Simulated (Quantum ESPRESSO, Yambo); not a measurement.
# A GW chain in Yambo: SnS (puckered monolayer (GeS type)), part 2 of 3

Aim: the G0W0 gap of SnS (puckered monolayer (GeS type)) on PBE, step by step.

Quantum ESPRESSO 7.5 and Yambo 5.3.0; PBE and many-body steps on it, plane waves. Known limits of the many-body steps: not at the basis limit; no spin-orbit coupling.

So far. Step 2 (Ground state): The gap is indirect, with the least direct gap 0.08 eV higher. Step 3 (Bands along the symmetry lines): The gap is 1.498 eV, −0.029 eV from the run before at this level.

## Step 4: Empty states on the mesh, 6×6×1 mesh, 97 bands

Level of this step: DFT, PBE, plane waves, norm-conserving pseudopotentials (Quantum ESPRESSO).

The sums over transitions need many empty states on a uniform mesh; this step solves for them.

Contents of pw.in:

```
&control
  calculation = 'nscf'
  prefix = 'x'
  outdir = 'o'
  pseudo_dir = 'pseudo'
/
&system
  ibrav = 0
  nat = 4
  ntyp = 2
  ecutwfc = 84.0
  nbnd = 97
  force_symmorphic = .true.
/
&electrons
  conv_thr = 1e-9
  electron_maxstep = 80
  diago_full_acc = .true.
  diago_thr_init = 5e-6
/
ATOMIC_SPECIES
  Sn 118.71 Sn.upf
  S 32.06 S.upf
CELL_PARAMETERS angstrom
  4.2937521370 0.0000000000 0.0000000000
  0.0000000000 4.0838633490 0.0000000000
  0.0000000000 0.0000000000 14.0000000000
ATOMIC_POSITIONS crystal
  Sn 0.0878354805 0.0000000000 0.6015518218
  S 0.5121645194 0.5000000000 0.5825082115
  Sn 0.5878354805 0.5000000000 0.3984499430
  S 0.0121645194 0.0000000000 0.4174935532
K_POINTS automatic
  6 6 1 0 0 0
```

Launch:

```sh
> OMP_NUM_THREADS=1 mpirun -n 8 pw.x -nk 4 -in pw.in > pw.out
```

The program printed:

```text
[banner, memory and clock lines left out]
Program PWSCF v.7.5 starts

     Atomic positions and unit cell read from directory:
     o/x.save/

     Message from routine setup:
     using ibrav=0 with symmetry is DISCOURAGED, use correct ibrav instead

     bravais-lattice index     =            0
     lattice parameter (alat)  =       8.1140  a.u.
     unit-cell volume          =    1656.6578 (a.u.)^3
     number of atoms/cell      =            4
     number of atomic types    =            2
     number of electrons       =        56.00
     number of Kohn-Sham states=           97
     kinetic-energy cutoff     =      84.0000  Ry
     charge density cutoff     =     336.0000  Ry
     Exchange-correlation= PBE
                           (   1   4   3   4   0   0   0)

     celldm(1)=   8.114016  celldm(2)=   0.000000  celldm(3)=   0.000000
     celldm(4)=   0.000000  celldm(5)=   0.000000  celldm(6)=   0.000000

     crystal axes: (cart. coord. in units of alat)
               a(1) = (   1.000000   0.000000   0.000000 )
               a(2) = (   0.000000   0.951118   0.000000 )
               a(3) = (   0.000000   0.000000   3.260552 )

     reciprocal axes: (cart. coord. in units 2 pi/alat)
               b(1) = (  1.000000  0.000000  0.000000 )
               b(2) = (  0.000000  1.051395  0.000000 )
               b(3) = (  0.000000  0.000000  0.306697 )
     Pseudo is Norm-conserving + core correction, Zval = 22.0
     Generated using ONCVPSP code by D. R. Hamann
     Using radial grid of 1628 points,  6 beta functions with:
     Pseudo is Norm-conserving + core correction, Zval =  6.0
     Generated using ONCVPSP code by D. R. Hamann
     Using radial grid of 1146 points,  6 beta functions with:
     Sn               22.00   118.71000     Sn( 1.00)
     S                 6.00    32.06000     S ( 1.00)

      2 Sym. Ops. (no inversion) found

   Cartesian axes

     site n.     atom                  positions (alat units)
         1        Sn     tau(   1) = (   0.0878355   0.0000000   1.9613907  )
         2        S      tau(   2) = (   0.5121645   0.4755588   1.8992980  )
         3        Sn     tau(   3) = (   0.5878355   0.4755588   1.2991666  )
         4        S      tau(   4) = (   0.0121645   0.0000000   1.3612592  )

     number of k points=    16
                       cart. coord. in units 2pi/alat
        k(    1) = (   0.0000000   0.0000000   0.0000000), wk =   0.0555556
        k(    2) = (   0.0000000   0.1752324   0.0000000), wk =   0.1111111
        k(    3) = (   0.0000000   0.3504649   0.0000000), wk =   0.1111111
[...]
[... 4 further rows ...]
        k(   15) = (  -0.5000000   0.3504649   0.0000000), wk =   0.1111111
        k(   16) = (  -0.5000000  -0.5256973   0.0000000), wk =   0.0555556

     Dense  grid:   172389 G-vectors     FFT dimensions: (  48,  45, 160)

     The potential is recalculated from file :
     o/x.save/charge-density

     Starting wfcs are   34 randomized atomic wfcs +   63 random wfcs

     Band Structure Calculation

     End of band structure calculation

          k = 0.0000 0.0000 0.0000 ( 21545 PWs)   bands (ev):

  -128.1787-128.1787 -83.9719 -83.9719 -83.9699 -83.9698 -83.9096 -83.9095
   -20.1583 -20.1490 -20.1419 -20.1353 -20.1315 -20.1037 -20.0948 -20.0895
   -20.0806 -20.0754 -12.3292 -10.9538  -5.4126  -3.5762  -2.7412  -2.2403
    -2.1414  -0.8888  -0.8662   0.6499   2.5521   4.3025   4.5543   4.9781
[...]
24.3840

          k = 0.0000 0.1752 0.0000 ( 21535 PWs)   bands (ev):

  -128.1787-128.1787 -83.9719 -83.9719 -83.9699 -83.9698 -83.9096 -83.9095
[...]
25.0748

          k = 0.0000 0.3505 0.0000 ( 21546 PWs)   bands (ev):

  -128.1788-128.1787 -83.9719 -83.9719 -83.9699 -83.9699 -83.9096 -83.9095
[...]
21.1751  21.6495  21.8892  22.0086  22.2960  22.6466  22.6809  22.8323
    22.9233  23.2130  23.5583  23.6366  23.7185  24.2198  24.7347  24.7463
    25.1570

          k = 0.0000-0.5257 0.0000 ( 21534 PWs)   bands (ev):

     [... further k-points ...]

     highest occupied, lowest unoccupied level (ev):     0.7166    2.5521

     XML data file, pseudopotentials, collected wavefunctions
```

Wall time 35 s (8 MPI ranks of Arm Neoverse V2, shared host); peak memory 1.3 GiB.

Numbers from this step:

| Item | Value |
| --- | --- |
| gap | 1.835 eV |
| k of the valence top | 0.3333, 0, 0 |
| k of the conduction bottom | 0, 0, 0 |
| least direct gap | 1.902 eV |
| k points computed | 16 |
| lowest point of the top converged band, above the valence top | 23.67 eV |

On this mesh the gap is 1.835 eV. The earlier step found 1.527 eV, so this mesh misses an edge.

## Step 5: Conversion and set-up

This step: Yambo 5.3.0; conversion and set-up on PBE, plane waves, norm-conserving pseudopotentials.

The states are converted to the many-body program's format and the q mesh is built.

Launch:

```sh
> (cd o/x.save; p2y > p2y.log; mv SAVE ../..); yambo > setup.log
```

The program printed:

```text
 Yambo, version 5.3.0

 [02] CORE Variables Setup
 =========================

  [02.01] Unit cells
  ==================

  Cell kind             :  Unknown
  Atoms in the cell     :  Sn  S
  number of Sn atoms    :  2
  number of S  atoms    :  2

  List of atomic masses
  Mass of Sn    :  118.7100
  Mass of S     :  32.06000

  List of atomic coordinates    : [cc]
  Sn1       :   0.71270   0.00000  15.91475  order 1
  Sn2       :   4.76971   3.85869  10.54146  order 3
  S1       :   4.15571   3.85869  15.41093  order 2
  S2       :   0.09870   0.00000  11.04528  order 4

  Alat factors          :   8.11402   7.71738  26.45617 [a.u.]
  Direct lattice volume :   1656.66    [a.u.]
  Direct lattice vectors:  A[ 1 ]  A[ 2 ]  A[ 3 ]
   A[ 1 ]:  1.000000  0.000000  0.000000  [iru]
   8.114016  0.000000  0.000000  [cc]
   A[ 2 ]:  0.000000  1.000000  0.000000  [iru]
   0.000000  7.717383  0.000000  [cc]
   A[ 3 ]:  0.000000  0.000000  1.000000  [iru]
    0.00000   0.00000  26.45617  [cc]

  Recip. lattice volume :  0.149729 [a.u.]
  Recip. lattice vectors:  B[ 1 ]  B[ 2 ]  B[ 3 ]
   B[ 1 ]:  1.000000  0.000000  0.000000  [iku]
   0.774362  0.000000  0.000000  [cc]
   B[ 2 ]:  0.000000  1.000000  0.000000  [iku]
   0.000000  0.814160  0.000000  [cc]
   B[ 3 ]:  0.000000  0.000000  1.000000  [iku]
   0.000000  0.000000  0.237494  [cc]

  [02.02] Symmetries
  ==================

  Inversion symmetry    : yes
  Spatial inversion     : no
  Inversion index       :  3
  K-space Time-reversal : yes
  Magnetic symmetries   : no
  Time-reversal derived K-space symmetries:   3   4
  Group table correct   : yes
  Symmetries units      :  [cc]

   [S 1]:  1.000000  0.000000  0.000000  0.000000  1.000000  0.000000  0.000000  0.000000  1.000000
   [S 2]:  1.000000  0.000000  0.000000  0.000000 -1.000000  0.000000  0.000000  0.000000  1.000000
   [S*3]: -1.000000 -0.000000 -0.000000 -0.000000 -1.000000 -0.000000 -0.000000 -0.000000 -1.000000
   [S*4]: -1.000000 -0.000000 -0.000000 -0.000000  1.000000 -0.000000 -0.000000 -0.000000 -1.000000

  [02.03] Reciprocal space
  ========================

  nG shells         :  22733
  nG charge         :  172389
  nG WFs            :  25547
  nC WFs            :  21565
  G-vecs. in first 80 shells:  [ Number ]
    1   3   5   7   9  13  15  19  23
    27   29   33   37   41   49   51   59   63
    67   75   79   81   85   93   95   99  103
[...]
349   353   361   365   367   375   383   387
  ...
  Shell energy in first 80 shells:  [ mHa ]
[...]
2076.76      2104.73      2136.34      2214.54      2235.74      2284.34      2330.58      2340.98      2436.16
    2524.99      2545.96      2553.19      2581.16      2584.16      2615.77      2637.79      2640.79      2698.36
    2707.60      2726.57      2778.80      2811.17      2820.17      2912.59      2915.59      2952.18
  ...

  [02.04] K-grid lattice
[...]
K [15]         [rlu]: -0.500000  0.333333  0.000000
         WF components:  21542
  K [16]         [rlu]: -0.500000 -0.500000  0.000000
         WF components:  21556

  [02.05] Energies & Occupations
  ==============================

  [X] === General ===
  [X] Electronic Temperature                        :  0.000000  0.000000 [eV K]
  [X] Bosonic    Temperature                        :  0.000000  0.000000 [eV K]
  [X] Finite Temperature mode                       : no
  [X] El. density                                   :  0.22811E+24 [cm-3]
  [X] Fermi Level                                   :  0.716613 [eV]

  [X] === Gaps and Widths ===
  [X] Conduction Band Min                           :  1.835492 [eV]
  [X] Valence Band Max                              :  0.000000 [eV]
  [X] Filled Bands                                  :  28
  [X] Empty Bands                                   :   29   97
  [X] Direct Gap                                    :  1.902187 [eV]
  [X] Direct Gap localized at k                     :  1
  [X] Indirect Gap                                  :  1.835492 [eV]
  [X] Indirect Gap between kpts                     :   9   1
  [X] Last valence band width                       :  1.374318 [eV]
  [X] 1st conduction band width                     :  1.935408 [eV]

  E @ K [ 1]:  [eV]
  -128.8953 -128.8953  -84.6885  -84.6885  -84.6865  -84.6864  -84.6262  -84.6261
[...]
occ @ K [ 1]
[...]
E @ K [ 2]:  [eV]
[...]
occ @ K [ 2]
[...]
E @ K [ 3]:  [eV]
[...]
occ @ K [ 3]
[...]
E @ K [ 8]:  [eV]
[...]
occ @ K [ 8]
[...]
E @ K [ 9]:  [eV]
[...]
occ @ K [ 9]
[...]
E @ K [10]:  [eV]
[...]
occ @ K [10]
[...]
E @ K [11]:  [eV]
[...]
occ @ K [11]
[...]
E @ K [12]:  [eV]
[...]
occ @ K [12]
[...]
E @ K [13]:  [eV]
[...]
occ @ K [13]
[...]
E @ K [14]:  [eV]
[...]
occ @ K [14]
[...]
E @ K [15]:  [eV]
[...]
occ @ K [15]
[...]
E @ K [16]:  [eV]
[...]
occ @ K [16]
[...]
0.000000  0.000000  0.000000  0.000000  0.000000  0.000000  0.000000  0.000000
   0.000000  0.000000  0.000000  0.000000  0.000000  0.000000  0.000000  0.000000

 [03] Transferred momenta grid and indexing
 ==========================================

 IBZ Q-points                                      :  16
 BZ  Q-points                                      :   36

 K/Q-points units:
 rlu = crystal or reduced units; cc = cartesian coordinates; iku = interal k-units

 Q [ 1]         [rlu]:  0.000000  0.000000  0.000000
 Q [ 2]         [rlu]:  0.000000  0.166667  0.000000
 Q [ 3]         [rlu]:  0.000000  0.333333  0.000000
[...]
Q [ 8]         [rlu]:  0.166667 -0.500000  0.000000
 Q [ 9]         [rlu]:  0.333333  0.000000  0.000000
 Q [10]         [rlu]:  0.333333  0.166667  0.000000
     [... 4 further rows ...]
 Q [15]         [rlu]: -0.500000  0.333333  0.000000
 Q [16]         [rlu]: -0.500000 -0.500000  0.000000

  [03.01] X indexes
  =================

   [03.01.01] Sigma indexes
   ========================

 [06] Game Over & Game summary
```

[end of part 2 of 3]

[Paths, hosts, dates, memory and timing lines, banners, echoed tables and standing remarks are left out of the program output.]

[Logs are printed without paths, hosts, clocks, repeated set-up lines and the standing remarks that a program may print on its own settings, such as how far it seeks lower states.]

[Runs of the session that timed out or met a known fault of the program may be left out.]

[Hosts, paths, dates, database ids (printed as entryN), source tags and the programs' standing remarks are cut or masked in the printed files.]
